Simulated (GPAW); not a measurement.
# AlN (honeycomb monolayer): sheet polarisability

Wanted: the sheet polarisability of AlN (honeycomb monolayer), with cost.

Calculated with GPAW 26.7.0; LDA and many-body steps on it, plane waves.

Most raw output is cut from this account.

### 1. Starting point

The cell holds 2 atoms: 1 Al and 1 N. Its edges and angles: a = 3.092 Å, b = 3.092 Å, c = 11.400 Å, α = 90.0°, β = 90.0°, γ = 120.0°. Vacuum lies along c.

Structure file:

```xyz
2
Lattice="3.0918 0.0000 0.0000 -1.5459 2.6776 0.0000 0.0000 0.0000 11.4000" Properties=species:S:1:pos:R:3
Al    0.0000    1.7851    5.7000
N     1.5459    0.8925    5.7000
```

The structure was relaxed with LDA. The runs that relaxed it are not among those shown.

### 2. Empty states on the mesh, 24×24×1 mesh, 125 bands

This step: GPAW 26.7.0; DFT, LDA, plane waves, PAW.

The sums over transitions need many empty states on a uniform mesh; this step solves for them.

run.py reads:

```python
import json
import numpy as np
from gpaw.mpi import world
from gpaw import GPAW

calc = GPAW('gs.gpw').fixed_density(kpts={'size': (24, 24, 1), 'gamma': True},
    nbands=145,
    convergence={'bands': 125},
    txt='nscf.txt')
calc.write('full.gpw', mode='all')
res = {}
kpts = calc.get_ibz_k_points()
res['kpts'] = kpts
res['eigenvalues'] = [calc.get_eigenvalues(kpt=k) for k in range(len(kpts))]
res['n_electrons'] = calc.get_number_of_electrons()

if world.rank == 0:
    with open('result.json', 'w') as f:
        json.dump(res, f, default=lambda x: x.tolist())
```

Run with:

```
$ mpirun -n 4 gpaw python run.py
```

The job ended after 3.2 min (4 MPI ranks of Arm Neoverse V2, shared host; peak memory 1.2 GiB; 13 min of CPU time).

This step gave:

* gap: 3.003 eV
* k of the valence top: 0.3333, 0.3333, 0
* k of the conduction bottom: 0, 0, 0
* least direct gap: 3.697 eV
* k points computed: 61
* lowest point of the top converged band, above the valence top: 65.7277 eV

On this mesh the gap is 3.003 eV.

### 3. RPA response

The response function is computed on a frequency grid, with local fields up to the given cutoff.

This step: linear response, RPA, on LDA, plane waves, PAW.

run.py reads:

```python
import json
import numpy as np
from gpaw.mpi import world
from gpaw.response.df import DielectricFunction

df = DielectricFunction('full.gpw',
    ecut=50,
    nbands=125,
    eta=0.2,
    frequencies={'type': 'nonlinear', 'domega0': 0.05, 'omega2': 10.0},
    intraband=False,
    truncation='2D',
    txt='df.txt')
res = {'optical': {}, 'eels': []}
for d in 'x':
    y0, y = df.get_polarizability(direction=d, xc='RPA', filename=None)
    res['optical'][d] = [y0.real, y0.imag, y.real, y.imag]
res['w'] = df.get_frequencies()
for q_c in [[0.0416666667, 0, 0], [0.25, 0, 0], [0.5, 0, 0], [0.75, 0, 0], [1.25, 0, 0]]:
    res['eels'].append(df.get_eels_spectrum(q_c=q_c, xc='RPA', filename=None))

if world.rank == 0:
    with open('result.json', 'w') as f:
        json.dump(res, f, default=lambda x: x.tolist())
```

Run with:

```
$ mpirun -n 4 gpaw python run.py
```

Elapsed: 89 s, on 4 MPI ranks; peak memory 1.5 GiB.

Numbers from this step:

* static polarisability of the sheet (Å): 0.8441
* the same without local fields: 0.9257

The static value is 0.84.

The Im polarisability of the sheet has structure finer than the step of the table below, so its rows give means over 1 eV, whole bins alone (the curve runs from 0 to 39.8 eV). Peaks (eV: height): xx, no local fields 6.0: 2.72, 10.2: 1.51; xx, local fields 6.0: 2.21, 10.2: 1.25.

RPA, broadening 0.2 eV. Table of Im polarisability of the sheet by photon energy; means over each step:

```tsv
photon energy (eV)	xx, no local fields (Å)	xx, local fields (Å)
1	0.00875	0.00806
2	0.0224	0.0209
3	0.0743	0.0723
4	0.398	0.410
5	0.639	0.566
6	2.09	1.74
7	1.17	1.16
8	0.920	0.893
9	0.844	0.750
10	1.28	1.06
11	0.903	0.765
12	0.707	0.594
13	0.700	0.675
14	0.406	0.422
15	0.322	0.330
16	0.227	0.256
17	0.168	0.185
18	0.125	0.138
19	0.0996	0.108
20	0.0786	0.0853
21	0.0781	0.0780
22	0.0650	0.0621
23	0.0550	0.0518
24	0.0532	0.0467
25	0.0485	0.0389
26	0.0594	0.0449
27	0.0600	0.0467
28	0.0666	0.0476
29	0.0639	0.0437
30	0.0763	0.0470
31	0.0651	0.0570
32	0.0462	0.0590
33	0.0308	0.0421
34	0.0360	0.0402
35	0.0325	0.0445
36	0.0305	0.0388
37	0.0290	0.0398
38	0.0262	0.0353
39	0.0263	0.0343
```

### 4. RPA response, fewer bands (24×24×1 mesh, 9 bands, screening to 50 eV, broadening 0.2 eV)

run.py: that of step 3 with these lines changed.

```diff
@@ -7,3 +7,3 @@
     ecut=50,
-    nbands=125,
+    nbands=9,
     eta=0.2,
@@ -18,3 +18,3 @@
 res['w'] = df.get_frequencies()
-for q_c in [[0.0416666667, 0, 0], [0.25, 0, 0], [0.5, 0, 0], [0.75, 0, 0], [1.25, 0, 0]]:
+for q_c in []:
     res['eels'].append(df.get_eels_spectrum(q_c=q_c, xc='RPA', filename=None))
```

Run with:

```
$ mpirun -n 4 gpaw python run.py
```

Run time: 3.3 s. Hardware: 4 MPI ranks; peak memory 0.87 GiB; 13 s of CPU time.

This step gave:

- static polarisability of the sheet (Å): 0.7537
- the same without local fields: 0.7901

### 5. RPA response, scissors (24×24×1 mesh, 125 bands, screening to 50 eV, broadening 0.2 eV)

run.py: that of step 4 with these lines changed.

```diff
@@ -7,3 +7,3 @@
     ecut=50,
-    nbands=9,
+    nbands=125,
     eta=0.2,
@@ -12,2 +12,3 @@
     truncation='2D',
+    eshift=1.5,
     txt='df.txt')
```

Run with:

```
$ mpirun -n 4 gpaw python run.py
```

Run time: 10 s. Hardware: 4 MPI ranks; peak memory 1.4 GiB.

This step gave:

```
static polarisability of the sheet (Å) : 0.7055
the same without local fields          : 0.7701
```

The static value is 0.71.

### 6. RPA response, more bands than the file holds (24×24×1 mesh, 375 bands, screening to 30 eV, broadening 0.2 eV)

run.py: that of step 5 with these lines changed.

```diff
@@ -6,4 +6,4 @@
 df = DielectricFunction('full.gpw',
-    ecut=50,
-    nbands=125,
+    ecut=30,
+    nbands=375,
     eta=0.2,
@@ -12,3 +12,2 @@
     truncation='2D',
-    eshift=1.5,
     txt='df.txt')
```

Run with:

```
$ mpirun -n 4 gpaw python run.py
```

Run time: 12 s. Hardware: 4 MPI ranks; peak memory 0.64 GiB.

The run stopped with an error after 12 s.

The fault put into this input: more bands than the file holds.

### 7. The runs together

Times are wall times on 4 MPI ranks of Arm Neoverse V2, shared host, good to a factor of about two.

The polarisability of a sheet is α = (ε − 1) L / 4π, with L the height of the cell, and does not depend on L.

```tsv
run	static polarisability (Å)	without local fields	time
RPA response	0.84	0.93	89 s
RPA response, fewer bands (24×24×1 mesh, 9 bands, screening to 50 eV, broadening 0.2 eV)	0.75	0.79	3.3 s
RPA response, scissors (24×24×1 mesh, 125 bands, screening to 50 eV, broadening 0.2 eV)	0.71	0.77	10 s
```

### 8. What came out

| Property | Result |
| --- | --- |
| RPA response | static polarisability (Å) 0.84 |
| RPA response, fewer bands (24×24×1 mesh, 9 bands, screening to 50 eV, broadening 0.2 eV) | static polarisability (Å) 0.75 |
| RPA response, scissors (24×24×1 mesh, 125 bands, screening to 50 eV, broadening 0.2 eV) | static polarisability (Å) 0.71 |

What this shows: In the optical limit the electronic static polarisability (Å) is 0.84, against 0.93 without local fields. RPA response, fewer bands (24×24×1 mesh, 9 bands, screening to 50 eV, broadening 0.2 eV): static polarisability (Å) = 0.75. RPA response, scissors (24×24×1 mesh, 125 bands, screening to 50 eV, broadening 0.2 eV): static polarisability (Å) = 0.71. ε(0) converges slowly with a Γ-centred mesh, and this one is not shown settled. Unless a shift is named, the levels are those of the density functional, and only a kernel with a long-range part can bind an exciton.

[Paths, hosts, dates, memory and timing lines, banners, echoed tables and standing remarks are left out of the program output.]

[Logs are printed without paths, hosts, clocks, repeated set-up lines and the standing remarks that a program may print on its own settings, such as how far it seeks lower states.]

[Runs of the session that timed out or met a known fault of the program may be left out.]

[Hosts, paths, dates, database ids (printed as entryN), source tags and the programs' standing remarks are cut or masked in the printed files.]
